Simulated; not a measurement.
## Simulated STM of Al(110) with every third atom of each close-packed row removed

What would an STM show on Al(110) with every third atom of each close-packed row removed at several biases?

Main program and level: unnamed code; plane-wave DFT, PBEsol, built-in PAW, in the first sound run; inputs show where later runs differ.

This is a report of a sequence of runs, with most program output left out.

**1. The starting structure**

The cell holds 14 atoms: 14 Al. Cell: a = 4.050 Å, b = 8.591 Å, c = 22.728 Å, α = 90.0°, β = 90.0°, γ = 90.0°. Vacuum lies along c.

**2. Relaxation**

The structure is relaxed first, because levels and dipoles at a surface follow the positions of the outer atoms.

Contents of input.yaml:

```yaml
crystal:
  lattice:
    - [4.05, 0.0, 0.0]
    - [0.0, 8.5913473914, 0.0]
    - [0.0, 0.0, 22.7275649276]
  atoms:
    - { symbol: Al, position: [0.0, 0.0, 0.3739951916] }
    - { symbol: Al, position: [0.0, 0.33333333, 0.3739951916] }
    - { symbol: Al, position: [0.0, 0.66666667, 0.3739951916] }
    - { symbol: Al, position: [0.5, 0.16666667, 0.4369975958] }
    - { symbol: Al, position: [0.5, 0.5, 0.4369975958] }
    - { symbol: Al, position: [0.5, 0.83333333, 0.4369975958] }
    - { symbol: Al, position: [0.0, 0.0, 0.5] }
    - { symbol: Al, position: [0.0, 0.33333333, 0.5] }
    - { symbol: Al, position: [0.0, 0.66666667, 0.5] }
    - { symbol: Al, position: [0.5, 0.16666667, 0.5630024042] }
    - { symbol: Al, position: [0.5, 0.5, 0.5630024042] }
    - { symbol: Al, position: [0.5, 0.83333333, 0.5630024042] }
    - { symbol: Al, position: [0.0, 0.0, 0.6260048084] }
    - { symbol: Al, position: [0.0, 0.33333333, 0.6260048084] }
kpoints:
  mp_grid: { grid: [7, 4, 1] }
hamiltonian:
  xc: pbesol
scf:
  occupations: { method: fermi_dirac, width: 0.1 }
  convergence: { dr2_threshold: 1.0e-08 }
efield:
  axis: 3
  dipole_correction: true
  ramp_position: 0.97
  ramp_width: 0.06
relax:
  f_tol: 0.015
  max_steps: 90
  constraints: [{ sites: [0, 1, 2, 3, 4, 5] }]
output:
  write_potential: true
  write_density: true
  volumetric_format: npy
```

Launch:

```sh
dft run input.yaml --threads 2 --pin off --max-ram 3072MiB --backend cpu --events-out ev --progress --plain --runs-dir out
```

Wall time 1.7 min (2 threads of Arm Neoverse N1, shared host); peak memory 0.88 GiB.

Step by step:

```csv
step,energy less that of the first step (eV),largest force component (eV/Å)
1,0.0000,0.4694
2,-0.1341,0.0910
3,-0.1448,0.0306
4,-0.1452,0.0022
```

The run keeps the 4 symmetry operations that it works with, so distortions that break them were not tested.

The atoms that moved most (Å):

```csv
atom,dx,dy,dz,length
Al13,0.000,0.061,-0.231,0.239
Al14,0.000,-0.061,-0.231,0.239
Al10,0.000,0.000,-0.144,0.144
Al8,0.000,0.057,-0.083,0.100
Al7,0.000,-0.057,-0.083,0.100
Al11,0.000,0.028,0.032,0.042
Al12,0.000,-0.028,0.032,0.042
Al9,0.000,0.000,0.034,0.034
```

Numbers from this step:

| Item | Value |
| --- | --- |
| energy at zero smearing | -7338.5371 eV |
| work function, upper face | 4.239 eV |
| work function, lower face | 4.076 eV |
| dipole along the normal | -0.03125 e·Å |
| step between the vacuum levels | 0.1625 eV |

The relaxation took 4 steps and lowered the energy by 0.15 eV; the largest force on the free atoms ends at 0.0022 eV/Å.

The work function of the upper face is 4.24 eV.

**3. Band densities for the images**

This step: plane-wave DFT, PBEsol, built-in PAW; Tersoff-Hamann images.

In the Tersoff-Hamann model the current follows the density of the states between the Fermi level and the bias, at the tip's place. That density is a faint tail, so the mesh is dense, empty bands are added and converged tightly, and narrow windows give the spectrum.

Contents of input.yaml:

```yaml
crystal:
  lattice:
    - [4.05, 0.0, 0.0]
    - [0.0, 8.5913473914, 0.0]
    - [0.0, 0.0, 22.7275649276]
  atoms:
    - { symbol: Al, position: [0.0, 1.7e-09, 0.3739951916] }
    - { symbol: Al, position: [0.0, 0.3333333317, 0.3739951916] }
    - { symbol: Al, position: [0.0, 0.6666666667, 0.3739951916] }
    - { symbol: Al, position: [0.5, 0.1666666667, 0.4369975958] }
    - { symbol: Al, position: [0.5, 0.5000000017, 0.4369975958] }
    - { symbol: Al, position: [0.5, 0.8333333317, 0.4369975958] }
    - { symbol: Al, position: [0.0, -0.0066118156, 0.4963604196] }
    - { symbol: Al, position: [0.0, 0.339945149, 0.4963604196] }
    - { symbol: Al, position: [0.0, 0.6666666667, 0.501508491] }
    - { symbol: Al, position: [0.5, 0.1666666667, 0.5566829767] }
    - { symbol: Al, position: [0.5, 0.5032160796, 0.5644104654] }
    - { symbol: Al, position: [0.5, 0.8301172537, 0.5644104654] }
    - { symbol: Al, position: [0.0, 0.0070973964, 0.6158378619] }
    - { symbol: Al, position: [0.0, 0.326235937, 0.6158378619] }
kpoints:
  mp_grid: { grid: [16, 8, 1] }
hamiltonian:
  xc: pbesol
scf:
  occupations: { method: fermi_dirac, width: 0.05 }
  convergence: { dr2_threshold: 1.0e-09 }
  n_extra_bands: 28
efield:
  axis: 3
  dipole_correction: true
  ramp_position: 0.97
  ramp_width: 0.06
output:
  band_densities:
    - { e_range: [-0.1, 0] }
    - { e_range: [-0.5, 0] }
    - { e_range: [-1.0, 0] }
    - { e_range: [0, 0.1] }
    - { e_range: [0, 0.5] }
    - { e_range: [0, 1.0] }
    - { e_range: [-2.0, -1.8] }
    - { e_range: [-1.8, -1.6] }
    - { e_range: [-1.6, -1.4] }
    - { e_range: [-1.4, -1.2] }
    - { e_range: [-1.2, -1.0] }
    - { e_range: [-1.0, -0.8] }
    - { e_range: [-0.8, -0.6] }
    - { e_range: [-0.6, -0.4] }
    - { e_range: [-0.4, -0.2] }
    - { e_range: [-0.2, 0.0] }
    - { e_range: [0.0, 0.2] }
    - { e_range: [0.2, 0.4] }
    - { e_range: [0.4, 0.6] }
    - { e_range: [0.6, 0.8] }
    - { e_range: [0.8, 1.0] }
    - { e_range: [1.0, 1.2] }
    - { e_range: [1.2, 1.4] }
    - { e_range: [1.4, 1.6] }
    - { e_range: [1.6, 1.8] }
    - { e_range: [1.8, 2.0] }
  band_residual_tolerance: 0.0001
  dos: { projected: true, e_range: [-5, 4] }
  write_potential: true
  write_density: true
  volumetric_format: npy
```

It took 3.9 min on 2 threads; peak memory 2.2 GiB; 7.8 min of CPU time.

Numbers from this step:

```yaml
energy_at_zero_smearing: -7338.4871 eV
work_function_upper_face: 4.258 eV
work_function_lower_face: 4.097 eV
dipole_along_the_normal: -0.03106 e·Å
decay_constant_at_minus_0p1_v: 1.122 Å⁻¹
decay_constant_at_minus_0p5_v: 1.096 Å⁻¹
decay_constant_at_minus_1_v: 1.124 Å⁻¹
decay_constant_at_plus_0p1_v: 1.039 Å⁻¹
decay_constant_at_plus_0p5_v: 1.076 Å⁻¹
decay_constant_at_plus_1_v: 1.031 Å⁻¹
step_between_the_vacuum_levels: 0.1616 eV
```

Tip height over the top atom over a1 and a2. Constant current at the density 5.131e-05 e/Å^3, sample bias +1 V.

Values in Å, 12 rows by 16 columns, each cell a mean:
```
4.16 4.15 4.14 4.12 4.10 4.07 4.05 4.04 4.03 4.04 4.06 4.08 4.11 4.13 4.15 4.16
4.01 4.01 3.99 3.97 3.95 3.92 3.90 3.89 3.88 3.89 3.91 3.93 3.96 3.98 4.00 4.01
3.74 3.73 3.72 3.70 3.68 3.65 3.63 3.62 3.62 3.63 3.64 3.66 3.69 3.71 3.72 3.73
3.49 3.48 3.47 3.46 3.44 3.43 3.41 3.40 3.40 3.41 3.42 3.43 3.45 3.47 3.48 3.49
3.57 3.56 3.55 3.54 3.52 3.50 3.48 3.47 3.47 3.48 3.49 3.51 3.53 3.55 3.56 3.57
3.85 3.85 3.83 3.81 3.79 3.77 3.75 3.73 3.73 3.74 3.75 3.78 3.80 3.82 3.84 3.85
4.09 4.08 4.07 4.05 4.02 4.00 3.97 3.96 3.96 3.97 3.98 4.01 4.03 4.06 4.07 4.09
4.19 4.18 4.17 4.15 4.13 4.10 4.08 4.07 4.06 4.07 4.09 4.11 4.14 4.16 4.18 4.19
4.20 4.20 4.18 4.17 4.14 4.12 4.10 4.09 4.09 4.09 4.11 4.13 4.15 4.17 4.19 4.20
4.18 4.17 4.16 4.14 4.12 4.10 4.09 4.07 4.07 4.08 4.09 4.11 4.13 4.15 4.17 4.17
4.19 4.18 4.17 4.15 4.13 4.11 4.09 4.08 4.08 4.08 4.10 4.12 4.14 4.16 4.17 4.18
4.21 4.20 4.19 4.17 4.15 4.12 4.10 4.09 4.09 4.10 4.11 4.13 4.16 4.18 4.19 4.20
```
Columns: a1 from 0 to 0.967; rows upwards: a2 from 0 to 0.967.

Tip height over the top atom over a1 and a2. Constant current at the density 3.653e-06 e/Å^3, sample bias -0.1 V.

Ten even steps from '_' (2.99 Å) to '@' (4.25 Å), each cell a mean:
```
@@@@@@@@@@@@@@%%%%%%%%%%##############%%%%%%%%%%@@@@@@@@@@@@
@@@@@@@@@@%%%%%%%%%%######**********######%%%%%%%%%%@@@@@@@@
%%%%%%%%%%%%%%######********++++++********######%%%%%%%%%%%%
##############******++++==============++++******############
**************++++======----::::::----======++++************
++++++++++++======----::::..........::::----======++++++++++
++++++========----::::....__________....::::----========++++
++++++========----::::....__________....::::----========++++
++++++++++++======----::::..........::::----======++++++++++
**************++++++====------::------====++++++************
##############******++++++==========++++++******############
%%%%%%%%%%%%%%########******++++++******########%%%%%%%%%%%%
@@@@@@@@@@%%%%%%%%%%########******########%%%%%%%%%%@@@@@@@@
@@@@@@@@@@@@@@@@%%%%%%%%##############%%%%%%%%@@@@@@@@@@@@@@
@@@@@@@@@@@@@@@@@@%%%%%%%%%%%%%%%%%%%%%%%%%%@@@@@@@@@@@@@@@@
@@@@@@@@@@@@@@@@@@@@%%%%%%%%%%%%%%%%%%%%%%@@@@@@@@@@@@@@@@@@
@@@@@@@@@@@@@@@@@@@@@@%%%%%%%%%%%%%%%%%%@@@@@@@@@@@@@@@@@@@@
@@@@@@@@@@@@@@@@@@@@@@%%%%%%%%%%%%%%%%%%@@@@@@@@@@@@@@@@@@@@
@@@@@@@@@@@@@@@@@@@@@@%%%%%%%%%%%%%%%%%%@@@@@@@@@@@@@@@@@@@@
@@@@@@@@@@@@@@@@@@@@@@%%%%%%%%%%%%%%%%%%@@@@@@@@@@@@@@@@@@@@
@@@@@@@@@@@@@@@@@@@@%%%%%%%%%%%%%%%%%%%%%%@@@@@@@@@@@@@@@@@@
@@@@@@@@@@@@@@@@@@%%%%%%%%%%%%%%%%%%%%%%%%%%@@@@@@@@@@@@@@@@
```
Columns: a1 from 0 to 0.967; rows upwards: a2 from 0 to 0.967.

Tip height over the top atom over a1 and a2. Constant current at the density 2.204e-05 e/Å^3, sample bias -0.5 V.

Ten even steps from '_' (2.83 Å) to '@' (4.31 Å), each cell a mean:
```
@@@@@@@@%%%%%%%%%%%%%%%%##############%%%%%%%%%%%%%%%%@@@@@@
%%%%%%%%%%%%%%%%##############################%%%%%%%%%%%%%%
##################**************************################
****************++++++++==============++++++++**************
++++++++++++++========------------------========++++++++++++
==========--------::::::..............::::::--------========
----------::::::::....__________________....::::::::--------
------------::::::......______________......::::::----------
============------::::::..............::::::------==========
++++++++++++++========------------------========++++++++++++
****************++++++++==============++++++++**************
##################**************************################
%%%%%%%%%%%%%%%%##############################%%%%%%%%%%%%%%
@@@@@@@@@@%%%%%%%%%%%%%%##############%%%%%%%%%%%%%%@@@@@@@@
@@@@@@@@@@@@@@@@@@%%%%%%%%%%%%%%%%%%%%%%%%%%@@@@@@@@@@@@@@@@
@@@@@@@@@@@@@@@@@@@@@@%%%%%%%%%%%%%%%%%%@@@@@@@@@@@@@@@@@@@@
@@@@@@@@@@@@@@@@@@@@@@@@@@%%%%%%%%%%@@@@@@@@@@@@@@@@@@@@@@@@
@@@@@@@@@@@@@@@@@@@@@@@@@@@@@@@@@@@@@@@@@@@@@@@@@@@@@@@@@@@@
@@@@@@@@@@@@@@@@@@@@@@@@@@@@@@@@@@@@@@@@@@@@@@@@@@@@@@@@@@@@
@@@@@@@@@@@@@@@@@@@@@@@@@@%%%%%%%%%%@@@@@@@@@@@@@@@@@@@@@@@@
@@@@@@@@@@@@@@@@@@@@@@%%%%%%%%%%%%%%%%%%@@@@@@@@@@@@@@@@@@@@
@@@@@@@@@@@@@@@@@@%%%%%%%%%%%%%%%%%%%%%%%%%%@@@@@@@@@@@@@@@@
```
Columns: a1 from 0 to 0.967; rows upwards: a2 from 0 to 0.967.

Tip height over the top atom over a1 and a2. Constant current at the density 2.725e-05 e/Å^3, sample bias -1 V.

Ten even steps from '_' (2.97 Å) to '@' (4.29 Å), each cell a mean:
```
@@@@@@@@@@%%%%%%%%%%%%##################%%%%%%%%%%%%@@@@@@@@
%%%%%%%%%%%%%%%%##########**********##########%%%%%%%%%%%%%%
##################**********++++++**********################
****************++++++++==============++++++++**************
++++++++++++========----------::----------========++++++++++
========--------::::::..................::::::--------======
--------::::::::......__________________......::::::::------
--------::::::::......__________________......::::::::------
==========--------::::::..............::::::--------========
++++++++++++++======----------------------======++++++++++++
****************++++++++==============++++++++**************
%%%%%%############************++************############%%%%
%%%%%%%%%%%%%%%%############******############%%%%%%%%%%%%%%
@@@@@@@@@@@@%%%%%%%%%%##################%%%%%%%%%%@@@@@@@@@@
@@@@@@@@@@@@@@@@%%%%%%%%%%%%%%%%%%%%%%%%%%%%%%@@@@@@@@@@@@@@
@@@@@@@@@@@@@@@@@@@@%%%%%%%%%%%%%%%%%%%%%%@@@@@@@@@@@@@@@@@@
@@@@@@@@@@@@@@@@@@@@@@%%%%%%%%%%%%%%%%%%@@@@@@@@@@@@@@@@@@@@
@@@@@@@@@@@@@@@@@@@@@@%%%%%%%%%%%%%%%%%%@@@@@@@@@@@@@@@@@@@@
@@@@@@@@@@@@@@@@@@@@@@%%%%%%%%%%%%%%%%%%@@@@@@@@@@@@@@@@@@@@
@@@@@@@@@@@@@@@@@@@@@@%%%%%%%%%%%%%%%%%%@@@@@@@@@@@@@@@@@@@@
@@@@@@@@@@@@@@@@@@@@%%%%%%%%%%%%%%%%%%%%%%@@@@@@@@@@@@@@@@@@
@@@@@@@@@@@@@@@@%%%%%%%%%%%%%%%%%%%%%%%%%%%%%%@@@@@@@@@@@@@@
```
Columns: a1 from 0 to 0.967; rows upwards: a2 from 0 to 0.967.

Density over a1 and a2. Constant height 4 Å over the top atom, sample bias -1 V.

Ten even steps from '0' (0.45 × 1e-5 e/Å³) to '9' (5.38 × 1e-5 e/Å³), each cell a mean:
```
887777665554444444445556677778
666665554443333333334445556666
544444433332222222223333444444
333322222211111111111222222333
222111111110000000001111111122
111110000000000000000000001111
000000000000000000000000000000
000000000000000000000000000000
111110000000000000000000001111
222111111110000000001111111122
333332222211111111111222223333
555444433332222222223333444455
666665554443333333334445556666
888777666554444444445566677788
999888776665555555556667788899
999998877766655555666777889999
999998887766666566666778889999
999998887776666666667778889999
999998887776666666667778889999
999998887766665556666778889999
999998877766655555666777889999
999888776665555555556667788899
```
Columns: a1 from 0 to 0.967; rows upwards: a2 from 0 to 0.967.

Table of local density of states 4 A over the top atom by energy, zero at the Fermi level; values in e/(Å³ eV):

```csv
energy (eV),mean over the cell,over Al (atom 13)
-1.90,7.6e-6,1.4e-5
-1.70,6.2e-6,1.2e-5
-1.50,9.4e-6,1.8e-5
-1.30,8.8e-6,1.8e-5
-1.10,6.6e-6,1.3e-5
-0.90,9.9e-6,2.1e-5
-0.70,6.5e-6,1.4e-5
-0.50,1.9e-5,3.5e-5
-0.30,4.3e-5,7.8e-5
-0.10,5.7e-5,1.0e-4
-0.05,3.7e-5,6.6e-5
0.05,3.1e-5,4.9e-5
0.10,2.6e-5,4.3e-5
0.30,3.2e-5,5.3e-5
0.50,2.8e-5,4.0e-5
0.70,4.5e-5,7.1e-5
0.90,1.2e-4,2.0e-4
1.10,4.7e-5,8.1e-5
1.30,8.7e-5,1.6e-4
1.50,7.8e-5,1.5e-4
1.70,5.1e-5,8.6e-5
1.90,8.6e-5,1.1e-4
```

States from 0 to 1 eV. Planar mean of the window's density against height over the top atom:

```csv
height over the top atom (Å),planar mean of the window's density (e/Å³)
1.50,0.00677
1.75,0.00445
2.00,0.00282
2.25,0.00175
2.50,0.00107
2.75,6.5e-4
3.00,3.9e-4
3.25,2.4e-4
3.50,1.4e-4
3.75,8.6e-5
4.00,5.1e-5
4.25,3.1e-5
4.50,1.8e-5
4.75,1.1e-5
5.00,6.4e-6
5.25,3.8e-6
5.50,2.2e-6
5.75,1.3e-6
6.00,7.9e-7
6.25,4.7e-7
6.50,2.8e-7
6.75,1.7e-7
7.00,1.0e-7
```

Projected DOS per atom over height of the atomic layer and energy from the Fermi level. Layers: Al3 Al3 Al3 Al3 Al2 from below.

Values in states/eV, 22 rows by 5 columns, each cell a mean:
```
0.547 0.446 0.487 0.471 0.603
0.543 0.523 0.479 0.517 0.574
0.542 0.438 0.413 0.473 0.559
0.564 0.403 0.405 0.488 0.572
0.629 0.455 0.487 0.519 0.543
0.598 0.431 0.430 0.480 0.581
0.700 0.434 0.431 0.457 0.645
0.677 0.433 0.497 0.438 0.651
0.506 0.373 0.290 0.370 0.480
0.515 0.362 0.360 0.358 0.583
0.581 0.405 0.373 0.414 0.689
0.445 0.322 0.357 0.380 0.509
0.446 0.331 0.338 0.413 0.476
0.531 0.357 0.358 0.435 0.601
0.534 0.374 0.382 0.464 0.535
0.511 0.400 0.386 0.443 0.470
0.429 0.415 0.331 0.406 0.413
0.338 0.312 0.288 0.318 0.306
0.340 0.349 0.334 0.353 0.282
0.357 0.345 0.316 0.347 0.309
0.271 0.305 0.301 0.295 0.259
0.322 0.347 0.300 0.333 0.300
```
Columns: height of the atomic layer (Å) from 8.5 to 14.0 (not evenly spaced); rows upwards: energy from the Fermi level (eV) from -4.97 to 3.92.

[end of part 1 of 2]

[Logs are printed without paths, hosts, clocks, repeated set-up lines and the standing remarks that a program may print on its own settings, such as how far it seeks lower states.]

[Hosts, paths, dates, database ids (printed as entryN), source tags and the programs' standing remarks are cut or masked in the printed files.]
